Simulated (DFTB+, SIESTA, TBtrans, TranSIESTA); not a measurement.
# Green-function transport: 1,8-octanediamine between two C chains, part 2 of 4

Which level of theory is enough for the transmission of 1,8-octanediamine between two C chains? The current runs along the third cell vector; the first and last atoms are layers of the leads.

SIESTA 5.4.2, TranSIESTA 5.4.2, TBtrans 5.4.2, DFTB+ 25.1 with libNEGF and DFTB+ 25.1; PBE, numerical atomic orbitals (DZP), PseudoDojo norm-conserving files converted to PSML; other levels are named step by step (the session's first sound run).

So far. Step 2 (The electrode): SIESTA lists orbital radii in bohr. The longest on the lead's atoms, 5.44 bohr, is 2.88 Å, so two such orbitals overlap up to 5.75 Å; the nearest atoms of layers two apart are 8.96 Å apart. The projectors of the pseudopotentials let the Hamiltonian reach a little farther than the overlap. Step 3 (Self-consistent junction, 0 V, case PBE, DZP): The open region is not held to a fixed charge; it ends 0.054 electron over neutrality, which can shift levels.

## (4) Transmission at zero bias, case PBE, DZP

This step: PBE, numerical atomic orbitals (DZP), PseudoDojo norm-conserving files converted to PSML; open system by non-equilibrium Green functions (TBtrans 5.4.2).

With the Hamiltonian fixed, the transmission follows on an energy grid along the real axis; no further self-consistency is needed.

TBT.fdf

```
TS.Voltage 0 eV
%block TBT.k
  1 0 0 0.0
  0 1 0 0.0
  0 0 1 0.0
%endblock TBT.k
%block TBT.Contour.line
  from -2.0125 eV to 2.0125 eV
  delta 0.025 eV
  method mid-rule
%endblock TBT.Contour.line
TBT.T.Bulk true
TBT.DOS.Gf true
TBT.T.Eig 3
TBT.Elecs.Eta 0.0001 eV
TBT.DOS.A true
TBT.Current.Orb true
%include DEV.fdf
```

Started as:

```bash
> OMP_NUM_THREADS=1 tbtrans TBT.fdf > dzp.tbt0.out
```

Output:

```text
[set-up: chosen lines alone; mixer, timer, moment and ruler lines and repeats of a warning are left out throughout]
                           *  WELCOME TO TBtrans  *
reinit: Reading from file TBT.fdf
reinit: System Label: DEV
tbt: Number of transport k-points = 1
tbt: Electronic temperature (reference)             =  300.0000 K
tbt: No applied bias
tbt:           >> Electrodes <<
tbt: >> Left
tbt:   Chemical shift                               =    0.000000 eV
tbt:   Electronic temperature                       =  300.000000 K
tbt:   Electrode self-energy imaginary Eta          =  0.1000E-03 eV
tbt: >> Right
tbt:   Chemical shift                               =    0.000000 eV
tbt:   Electronic temperature                       =  300.000000 K
tbt:   Electrode self-energy imaginary Eta          =  0.1000E-03 eV
ts:              >> TBtrans contour <<
 Left principal cell is perfect!
 Right principal cell is perfect!
Region (34): [A]-device
  [ 7 -- 40 ]
  [ 1 -- 6 ]
  [ 41 -- 46 ]
Region (4): [TRI] device region
tbt: [memory] sum of electrode and sparse: 3.278 MB
tbt: Estimated file size of DEV.TBT.nc: 28.820 MB
[...]
Currents (ensure entire Fermi function window):
Left -> Right, V [V] / I [A]:  0.00000     V /  0.00000     A
Left -> Right, V [V] / P [W]:  0.00000     V /  0.00000     W
```

Wall time 11 s (1 MPI rank of Intel Xeon Platinum 8559C (Emerald Rapids), shared host); peak memory 0.21 GiB.

Numbers from this step:

- transmission at the Fermi level: 2.44e-6
- open channels of the lead: 2.000
- conductance: 2.43e-6 G₀
- thermopower: 2.799 μV/K

One spin. Table of transmission by energy, zero at the Fermi level:

| energy (eV) | transmission |
| --- | --- |
| -2.000 | 7.8e-7 |
| -1.900 | 8.3e-7 |
| -1.800 | 8.9e-7 |
| -1.700 | 9.6e-7 |
| -1.600 | 1.0e-6 |
| -1.500 | 1.1e-6 |
| -1.400 | 1.2e-6 |
| -1.300 | 1.4e-6 |
| -1.200 | 1.5e-6 |
| -1.100 | 1.6e-6 |
| -1.000 | 1.8e-6 |
| -0.900 | 1.9e-6 |
| -0.800 | 2.0e-6 |
| -0.700 | 2.2e-6 |
| -0.600 | 2.3e-6 |
| -0.500 | 2.4e-6 |
| -0.400 | 2.5e-6 |
| -0.300 | 2.5e-6 |
| -0.200 | 2.5e-6 |
| -0.100 | 2.5e-6 |
| 0.000 | 2.4e-6 |
| 0.100 | 2.3e-6 |
| 0.200 | 2.2e-6 |
| 0.300 | 2.0e-6 |
| 0.400 | 1.8e-6 |
| 0.500 | 1.6e-6 |
| 0.600 | 1.6e-6 |
| 0.700 | 1.8e-6 |
| 0.800 | 2.7e-6 |
| 0.900 | 4.7e-6 |
| 1.000 | 8.7e-6 |
| 1.100 | 1.6e-5 |
| 1.200 | 3.1e-5 |
| 1.300 | 5.7e-5 |
| 1.400 | 1.1e-4 |
| 1.500 | 2.0e-4 |
| 1.600 | 3.9e-4 |
| 1.700 | 7.4e-4 |
| 1.800 | 0.00139 |
| 1.900 | 0.00233 |
| 2.000 | 0.00280 |

Mulliken DOS an atom, one spin over height of the atomic layer and energy from the Fermi level.

log10 of the mean of each cell in states/eV. Values, 12 rows by 15 columns:
```
-1.2 -1.1 -0.5 -0.9 -1.1 -1.5 -2.0 -2.7 -2.6 -1.9 -1.5 -1.1 -0.6 -0.8 -1.2
-1.0 -1.0 -0.9 -1.3 -1.8 -1.9 -2.7 -3.2 -3.2 -2.5 -1.9 -1.6 -1.0 -1.0 -1.0
-1.0 -0.9 -1.2 -1.5 -2.1 -2.2 -3.0 -3.6 -3.6 -2.9 -2.3 -1.9 -1.3 -1.0 -1.0
-1.0 -0.8 -1.4 -1.6 -2.4 -2.4 -3.3 -4.0 -3.9 -3.2 -2.5 -2.2 -1.4 -1.0 -1.0
-1.1 -0.8 -1.5 -1.6 -2.6 -2.5 -3.6 -4.3 -4.1 -3.5 -2.6 -2.4 -1.6 -1.0 -1.1
-1.2 -0.7 -1.7 -1.7 -2.7 -2.6 -3.8 -4.5 -4.2 -3.8 -2.7 -2.5 -1.7 -1.0 -1.2
-1.4 -0.7 -1.8 -1.7 -2.8 -2.7 -3.9 -4.5 -4.3 -4.0 -2.8 -2.6 -1.7 -1.0 -1.4
-1.5 -0.7 -1.9 -1.7 -2.8 -2.7 -4.0 -4.5 -4.3 -4.2 -2.9 -2.7 -1.8 -0.9 -1.5
-1.7 -0.6 -2.0 -1.8 -2.9 -2.8 -4.1 -4.5 -4.3 -4.3 -2.9 -2.7 -1.9 -0.9 -1.7
-1.7 -0.6 -2.1 -1.8 -2.9 -2.9 -4.1 -4.5 -4.2 -4.3 -3.0 -2.7 -1.9 -0.9 -1.7
-1.6 -0.6 -2.2 -1.8 -2.9 -2.9 -4.1 -4.4 -4.2 -4.2 -3.1 -2.7 -2.0 -0.9 -1.6
-1.4 -0.6 -2.3 -1.9 -2.9 -2.9 -4.0 -4.4 -4.2 -4.2 -3.1 -2.7 -2.0 -0.9 -1.4
```
Columns: height of the atomic layer (Å) from 8.32 to 23.4 (not evenly spaced); rows upwards: energy from the Fermi level (eV) from -2 to 2.

One spin. The open channels of the lead stays at 2.00 for energy from -2 to 2 eV.

One spin; device region. The density of states, device by energy, zero at the Fermi level; read off at these points:

energy (eV), density of states, device (states/eV) and a bar from the least value:
```
     -2.0       0.61 
     -1.8       0.59 
     -1.6       0.58 
     -1.4       0.58 
     -1.2       0.58 
     -1.0       0.58 
     -0.8       0.59 
     -0.6       0.60 
     -0.4       0.61 
     -0.2       0.62 
      0.0       0.64 #
      0.2       0.66 #
      0.4       0.69 #
      0.6       0.72 #
      0.8       0.76 ##
      1.0       0.82 ##
      1.2       0.91 ###
      1.4       1.07 #####
      1.6       1.39 ########
      1.8       2.13 ################
      2.0       3.50 ##############################
```

Table of eigenchannel transmission by energy, zero at the Fermi level:

| energy (eV) | channel 1 | channel 2 |
| --- | --- | --- |
| -2.000 | 7.6e-7 | 2.5e-8 |
| -1.900 | 8.1e-7 | 2.1e-8 |
| -1.800 | 8.7e-7 | 1.7e-8 |
| -1.700 | 9.5e-7 | 1.3e-8 |
| -1.600 | 1.0e-6 | 1.0e-8 |
| -1.500 | 1.1e-6 | 7.7e-9 |
| -1.400 | 1.2e-6 | 5.5e-9 |
| -1.300 | 1.4e-6 | 3.8e-9 |
| -1.200 | 1.5e-6 | 2.4e-9 |
| -1.100 | 1.6e-6 | 1.4e-9 |
| -1.000 | 1.8e-6 | 6.3e-10 |
| -0.900 | 1.9e-6 | 1.9e-10 |
| -0.800 | 2.0e-6 | 7.2e-12 |
| -0.700 | 2.2e-6 | 6.6e-11 |
| -0.600 | 2.3e-6 | 3.4e-10 |
| -0.500 | 2.4e-6 | 8.0e-10 |
| -0.400 | 2.5e-6 | 1.4e-9 |
| -0.300 | 2.5e-6 | 2.1e-9 |
| -0.200 | 2.5e-6 | 2.7e-9 |
| -0.100 | 2.5e-6 | 3.1e-9 |
| 0.000 | 2.4e-6 | 3.1e-9 |
| 0.100 | 2.3e-6 | 2.4e-9 |
| 0.200 | 2.2e-6 | 1.0e-9 |
| 0.300 | 2.0e-6 | 1.3e-11 |
| 0.400 | 1.8e-6 | 4.5e-9 |
| 0.500 | 1.6e-6 | 3.1e-8 |
| 0.600 | 1.4e-6 | 1.3e-7 |
| 0.700 | 1.5e-6 | 3.7e-7 |
| 0.800 | 2.0e-6 | 7.4e-7 |
| 0.900 | 3.7e-6 | 1.0e-6 |
| 1.000 | 7.4e-6 | 1.2e-6 |
| 1.100 | 1.5e-5 | 1.5e-6 |
| 1.200 | 2.9e-5 | 1.8e-6 |
| 1.300 | 5.5e-5 | 2.4e-6 |
| 1.400 | 1.0e-4 | 3.2e-6 |
| 1.500 | 2.0e-4 | 4.4e-6 |
| 1.600 | 3.8e-4 | 6.4e-6 |
| 1.700 | 7.3e-4 | 9.6e-6 |
| 1.800 | 0.00138 | 1.5e-5 |
| 1.900 | 0.00231 | 2.4e-5 |
| 2.000 | 0.00276 | 4.2e-5 |

The conductance is 2.4e-6 G0. At the Fermi level one eigenchannel carries it, with T = 2.4e-6. The thermopower is positive, since T(E) falls through the Fermi level. By hand: With G0 = 2e²/h = 77.48 µS, G = 2.4e-6 × 77.48 µS = 1.9e-4 µS, a resistance of 5.30 GΩ. Mott's formula S = −(π²k²T/3e) d ln T/dE has the factor 7.33 µV/K × eV at 300 K; T(−0.05 eV) = 2.48e-6 and T(+0.05 eV) = 2.39e-6 give a slope of -0.382 per eV and S ≈ 2.80 µV/K, against 2.80 from the full integral.

## (5) Self-consistent junction, 0 V, case basis SZP

This step: PBE, numerical atomic orbitals (SZP), PseudoDojo norm-conserving files converted to PSML; open system by non-equilibrium Green functions (TranSIESTA 5.4.2).

Changed here: basis SZP. A smaller basis is cheaper as a rule and a larger one more complete; the conductance shows what that is worth. The electrode was run again at this level first.

DEV.fdf

```
SystemLabel DEV
NumberOfAtoms 46
NumberOfSpecies 3
%block ChemicalSpeciesLabel
  1 6 C
  2 1 H
  3 7 N
%endblock ChemicalSpeciesLabel
LatticeConstant 1.0 Ang
%block LatticeVectors
  11.546740 0.000000 0.000000
  0.000000 10.531565 0.000000
  0.000000 0.000000 31.682234
%endblock LatticeVectors
AtomicCoordinatesFormat Ang
%block AtomicCoordinatesAndAtomicSpecies
  5.773370 5.265783 0.640000 1
  5.773370 5.265783 1.920000 1
  5.773370 5.265783 3.200000 1
  5.773370 5.265783 4.480000 1
  5.773370 5.265783 5.760000 1
  5.773370 5.265783 7.040000 1
  5.773370 5.265783 8.320000 1
  5.773370 5.265783 9.600000 1
  4.133329 5.514119 10.111579 2
  5.106319 6.808426 10.302551 2
  4.964891 5.843937 10.600100 3
  3.589969 3.987494 11.928417 2
  4.733569 5.811957 12.040466 1
  5.298780 3.734746 12.269277 2
  3.891802 6.467901 12.287479 2
  4.442501 4.382441 12.496191 1
  5.623424 6.203731 12.542006 2
  4.104979 4.279095 13.986961 1
  3.785479 3.250000 14.193547 2
  3.250000 4.926764 14.216217 2
  6.149570 4.016872 14.636005 2
  5.565402 5.678225 14.763414 2
  5.280016 4.629606 14.902559 1
  4.923607 4.400167 16.373185 1
  4.642268 3.350850 16.524037 2
  4.051856 5.010425 16.638991 2
  6.966861 4.142072 17.025184 2
  6.377301 5.801851 17.140590 2
  6.095373 4.752628 17.291191 1
  5.739127 4.523974 18.761637 1
  5.455188 3.474262 18.909168 2
  4.866151 5.134484 19.025235 2
  7.783663 4.261913 19.427980 2
  7.193546 5.926535 19.537834 2
  6.911556 4.877167 19.675184 1
  6.548309 4.661925 21.070836 3
  6.312583 3.681104 21.216851 2
  7.355566 4.852476 21.663080 2
  5.773370 5.265783 22.082234 1
  5.773370 5.265783 23.362234 1
  5.773370 5.265783 24.642234 1
  5.773370 5.265783 25.922234 1
  5.773370 5.265783 27.202234 1
  5.773370 5.265783 28.482234 1
  5.773370 5.265783 29.762234 1
  5.773370 5.265783 31.042234 1
%endblock AtomicCoordinatesAndAtomicSpecies
XC.Functional GGA
XC.Authors PBE
PAO.BasisSize SZP
PAO.EnergyShift 0.01 Ry
PAO.SplitNorm 0.15
Mesh.Cutoff 300 Ry
ElectronicTemperature 300 K
Spin non-polarized
MaxSCFIterations 200
SCF.MustConverge true
SCF.DM.Tolerance 0.002
SCF.H.Tolerance 0.03 eV
TS.SCF.DM.Tolerance 0.0001
TS.SCF.H.Tolerance 2.205e-04 Ry
SCF.Mixer.Method Pulay
SCF.Mixer.Weight 0.1
SCF.Mixer.History 10
WriteMullikenPop 1
%block kgrid.MonkhorstPack
  1 0 0 0.0
  0 1 0 0.0
  0 0 5 0.0
%endblock kgrid.MonkhorstPack
%block TS.Elecs
  Left
  Right
%endblock TS.Elecs
%block TS.Elec.Left
  HS ELEC.TSHS
  chemical-potential Left
  semi-inf-direction -A3
  electrode-position 1
  bulk true
  Eta 0.0001 eV
  Out-of-core true
  tbt.Out-of-core false
%endblock TS.Elec.Left
%block TS.Elec.Right
  HS ELEC.TSHS
  chemical-potential Right
  semi-inf-direction +A3
  electrode-position end -1
  bulk true
  Eta 0.0001 eV
  Out-of-core true
  tbt.Out-of-core false
%endblock TS.Elec.Right
%block TS.ChemPots
  Left
  Right
%endblock TS.ChemPots
%block TS.ChemPot.Left
  mu V/2
  contour.eq
    begin
      C-Left
      T-Left
    end
%endblock TS.ChemPot.Left
%block TS.Contour.C-Left
  part circle
  from -40.0 eV + V/2 to -10 kT + V/2
  points 25
  method g-legendre
%endblock TS.Contour.C-Left
%block TS.Contour.T-Left
  part tail
  from prev to inf
  points 10
  method g-fermi
%endblock TS.Contour.T-Left
%block TS.ChemPot.Right
  mu -V/2
  contour.eq
    begin
      C-Right
      T-Right
    end
%endblock TS.ChemPot.Right
%block TS.Contour.C-Right
  part circle
  from -40.0 eV - V/2 to -10 kT - V/2
  points 25
  method g-legendre
%endblock TS.Contour.C-Right
%block TS.Contour.T-Right
  part tail
  from prev to inf
  points 10
  method g-fermi
%endblock TS.Contour.T-Right
TS.Elecs.Neglect.Principal true
TS.Contours.Eq.Pole 2.5 eV
%block TS.Contours.nEq
  neq
%endblock TS.Contours.nEq
%block TS.Contour.nEq.neq
  part line
  from -|V|/2 - 5 kT to |V|/2 + 5 kT
  delta 0.02 eV
  method mid-rule
%endblock TS.Contour.nEq.neq
Diag.ParallelOverK true
SaveElectrostaticPotential true
DM.UseSaveDM true
SolutionMethod transiesta
TS.Voltage 0 eV
TS.SCF.dQ.Converge false
TS.Contours.nEq.Eta 0.005 eV
```

Started as:

```bash
> OMP_NUM_THREADS=1 siesta DEV.fdf > szp.scf0.out
```

Output:

```text
[...]
initatomlists: Number of atoms, orbitals, and projectors:     46   314   308
siesta: k-grid: Number of k-points = 3
ts: Voltage                                         =    0.0000 Volts
Attempting to read DM, EDM from TSDE file... Failed...
Attempting to read DM from file... Failed...
InitMesh: MESH = 128 x 120 x 360 = 5529600
[...]
iscf     Eharris(eV)        E_KS(eV)     FreeEng(eV)     dDmax    Ef(eV) dHmax(eV)
[...]
ts-scf:    8    -5913.965365    -5913.942116    -5913.942116  0.000330 -6.037102  0.009436
[...]
ts-q:    76.209    23.171     1.166    23.170     1.165  0.422E-01
ts-scf:   11    -5913.921376    -5913.926223    -5913.926223  0.000056 -6.037102  0.002888
[...]
SCF Convergence by DM+H criterion
max |DM_out - DM_in|         :     0.0000562076
max |H_out - H_in|      (eV) :     0.0028882389
     Q(TS) - Q(dev)          :     0.0422276979
SCF cycle converged after 11 iterations
Total charge                  [Q]  :    126.04223
Excess charge                [dQ]  :  4.22277E-02
siesta:         Total =   -4752.241306
siesta:         Fermi =      -6.037102
dhscf: Vacuum level (max, mean) =    0.220022   -1.764963 eV
Job completed
```

The job ended after 2.3 min (1 MPI rank; peak memory 0.93 GiB).

This step gave:

```
orbitals                         : 314
excess charge of the open region : 0.0422 e
```

The open region is not held to a fixed charge; it ends 0.042 electron over neutrality, which can shift levels. The largest force on an atom between the electrode layers and over 3 Å from them is 3.2 eV/Å, so this geometry lies far from its minimum at this level.

## (6) Transmission at zero bias, case basis SZP

This step: PBE, numerical atomic orbitals (SZP), PseudoDojo norm-conserving files converted to PSML; open system by non-equilibrium Green functions (TBtrans 5.4.2).

TBT.fdf is that of step 4.

Started as:

```bash
> OMP_NUM_THREADS=1 tbtrans TBT.fdf > szp.tbt0.out
```

Output:

```text
[set-up: chosen lines alone; mixer, timer, moment and ruler lines and repeats of a warning are left out throughout]
                           *  WELCOME TO TBtrans  *
reinit: Reading from file TBT.fdf
reinit: System Label: DEV
tbt: Number of transport k-points = 1
tbt: Electronic temperature (reference)             =  300.0000 K
tbt: No applied bias
tbt:           >> Electrodes <<
tbt: >> Left
tbt:   Chemical shift                               =    0.000000 eV
tbt:   Electronic temperature                       =  300.000000 K
[...]
tbt: >> Right
tbt:   Chemical shift                               =    0.000000 eV
tbt:   Electronic temperature                       =  300.000000 K
tbt:   Electrode self-energy imaginary Eta          =  0.1000E-03 eV
ts:              >> TBtrans contour <<
 Left principal cell is perfect!
 Right principal cell is perfect!
Region (34): [A]-device
  [ 7 -- 40 ]
  [ 1 -- 6 ]
  [ 41 -- 46 ]
Region (4): [TRI] device region
tbt: [memory] sum of electrode and sparse: 1.840 MB
tbt: Estimated file size of DEV.TBT.nc: 16.504 MB
[...]
Currents (ensure entire Fermi function window):
Left -> Right, V [V] / I [A]:  0.00000     V /  0.00000     A
Left -> Right, V [V] / P [W]:  0.00000     V /  0.00000     W
```

Elapsed: 5.2 s, on 1 MPI rank; peak memory 0.22 GiB.

One spin. Table of transmission by energy, zero at the Fermi level:

| energy (eV) | transmission |
| --- | --- |
| -2.000 | 3.7e-7 |
| -1.800 | 4.1e-7 |
| -1.600 | 4.8e-7 |
| -1.400 | 5.7e-7 |
| -1.200 | 6.8e-7 |
| -1.000 | 8.1e-7 |
| -0.800 | 9.4e-7 |
| -0.600 | 1.1e-6 |
| -0.400 | 1.2e-6 |
| -0.200 | 1.2e-6 |
| 0.000 | 1.3e-6 |
| 0.200 | 1.2e-6 |
| 0.400 | 1.1e-6 |
| 0.600 | 8.6e-7 |
| 0.800 | 6.9e-7 |
| 1.000 | 8.2e-7 |
| 1.200 | 2.1e-6 |
| 1.400 | 6.7e-6 |
| 1.600 | 2.2e-5 |
| 1.800 | 7.0e-5 |
| 2.000 | 2.4e-4 |

The conductance is 1.3e-6 G0, 0.52 times that of the case PBE, DZP. At the Fermi level one eigenchannel carries it, with T = 1.3e-6.

## (7) The source contact

This step: DFTB with the mio-1-1 Slater-Koster set, self-consistent charges, non-equilibrium Green functions with a Poisson solver (DFTB+ 25.1 with libNEGF).

Changed here: DFTB, mio. A cheaper Hamiltonian on the same geometry shows what the approximation costs. DFTB+ wants the junction with two more principal layers on either side as contacts, as in geo.gen. Each contact's Hamiltonian, charges and Fermi level come from a bulk run of its two layers; for a wire the k-points stand on the first axis by the program's rule. The drain runs alike.

dftb_in.hsd

```
Geometry = GenFormat {
  <<< "geo.gen"
}
Transport {
  Device {
    AtomRange = 1 46
    FirstLayerAtoms = 1 7 25 41
  }
  Contact {
    Id = "source"
    AtomRange = 47 58
  }
  Contact {
    Id = "drain"
    AtomRange = 59 70
  }
  Task = ContactHamiltonian {
    ContactId = "source"
  }
}
Hamiltonian = DFTB {
  SCC = Yes
  SccTolerance = 1e-05
  MaxSccIterations = 250
  Mixer = Broyden {
    MixingParameter = 0.05
  }
  SlaterKosterFiles = Type2FileNames {
    Prefix = "skf/"
    Separator = "-"
    Suffix = ".skf"
  }
  MaxAngularMomentum {
    C = "p"
    H = "s"
    N = "p"
  }
  TruncateSKRange = {
    SKMaxDistance [Angstrom] = 5.76
    HardCutoff = Yes
  }
  Filling = Fermi {
    Temperature [K] = 300
  }
  KPointsAndWeights = SupercellFolding {
    24 0 0
    0 1 0
    0 0 1
    0.5 0.0 0.0
  }
}
ParserOptions {
  ParserVersion = 14
}
```

geo.gen

```
70 C
  C H N
   1 1     5.773370     5.265783     0.640000
   2 1     5.773370     5.265783     1.920000
   3 1     5.773370     5.265783     3.200000
   4 1     5.773370     5.265783     4.480000
   5 1     5.773370     5.265783     5.760000
   6 1     5.773370     5.265783     7.040000
   7 1     5.773370     5.265783     8.320000
   8 1     5.773370     5.265783     9.600000
   9 2     4.133329     5.514119    10.111579
  10 2     5.106319     6.808426    10.302551
  11 3     4.964891     5.843937    10.600100
  12 2     3.589969     3.987494    11.928417
  13 1     4.733569     5.811957    12.040466
  14 2     5.298780     3.734746    12.269277
  15 2     3.891802     6.467901    12.287479
  16 1     4.442501     4.382441    12.496191
  17 2     5.623424     6.203731    12.542006
  18 1     4.104979     4.279095    13.986961
  19 2     3.785479     3.250000    14.193547
  20 2     3.250000     4.926764    14.216217
  21 2     6.149570     4.016872    14.636005
  22 2     5.565402     5.678225    14.763414
  23 1     5.280016     4.629606    14.902559
  24 1     4.923607     4.400167    16.373185
  25 2     4.642268     3.350850    16.524037
  26 2     4.051856     5.010425    16.638991
  27 2     6.966861     4.142072    17.025184
  28 2     6.377301     5.801851    17.140590
  29 1     6.095373     4.752628    17.291191
  30 1     5.739127     4.523974    18.761637
  31 2     5.455188     3.474262    18.909168
  32 2     4.866151     5.134484    19.025235
  33 2     7.783663     4.261913    19.427980
  34 2     7.193546     5.926535    19.537834
  35 1     6.911556     4.877167    19.675184
  36 3     6.548309     4.661925    21.070836
  37 2     6.312583     3.681104    21.216851
  38 2     7.355566     4.852476    21.663080
  39 1     5.773370     5.265783    22.082234
  40 1     5.773370     5.265783    23.362234
  41 1     5.773370     5.265783    24.642234
  42 1     5.773370     5.265783    25.922234
  43 1     5.773370     5.265783    27.202234
  44 1     5.773370     5.265783    28.482234
  45 1     5.773370     5.265783    29.762234
  46 1     5.773370     5.265783    31.042234
  47 1     5.773370     5.265783    -7.040000
  48 1     5.773370     5.265783    -5.760000
  49 1     5.773370     5.265783    -4.480000
  50 1     5.773370     5.265783    -3.200000
  51 1     5.773370     5.265783    -1.920000
  52 1     5.773370     5.265783    -0.640000
  53 1     5.773370     5.265783   -14.720000
  54 1     5.773370     5.265783   -13.440000
  55 1     5.773370     5.265783   -12.160000
  56 1     5.773370     5.265783   -10.880000
  57 1     5.773370     5.265783    -9.600000
  58 1     5.773370     5.265783    -8.320000
  59 1     5.773370     5.265783    32.322234
  60 1     5.773370     5.265783    33.602234
  61 1     5.773370     5.265783    34.882234
  62 1     5.773370     5.265783    36.162234
  63 1     5.773370     5.265783    37.442234
  64 1     5.773370     5.265783    38.722234
  65 1     5.773370     5.265783    40.002234
  66 1     5.773370     5.265783    41.282234
  67 1     5.773370     5.265783    42.562234
  68 1     5.773370     5.265783    43.842234
  69 1     5.773370     5.265783    45.122234
  70 1     5.773370     5.265783    46.402234
```

Started as:

```bash
> OMP_NUM_THREADS=1 dftb+ > mio11.source.out
```

Output:

```text
|  DFTB+ development version (commit: a23bfb2)
[...]
WARNING!
-> Artificially truncating the SK table, this is normally a bad idea!
[...]
WARNING!
-> Dipole printed for extended system : value printed is not well defined
[...]
Mode:                        Static calculation
Self consistent charges:     Yes
SCC-tolerance:                 0.100000E-04
Max. scc iterations:                    250
[...]
Electronic solver:           Relatively robust
Mixer:                       Broyden mixer
[...]
Included shells:             C:  s, p
                             H:  s
                             N:  s, p
[...]
***  Geometry step: 0
 iSCC Total electronic   Diff electronic      SCC error
[...]
1   -0.21738390E+02    0.00000000E+00    0.13322676E-13
Total Energy:                      -20.2736049057 H         -551.6729 eV
Extrapolated to 0K:                -20.2736692847 H         -551.6746 eV
Total Mermin free energy:          -20.2737336637 H         -551.6764 eV
[...]
shiftcont_source.bin written to file
```

Numbers from this step:

* Fermi energy: -4.966 eV

(Continued in part 3 of 4.)

[Logs are printed without paths, hosts, clocks, repeated set-up lines and the standing remarks that a program may print on its own settings, such as how far it seeks lower states.]

[Hosts, paths, dates, database ids (printed as entryN), source tags and the programs' standing remarks are cut or masked in the printed files.]

[The hand estimate by Mott's formula is printed only where it lies within 25 % of the full integral.]
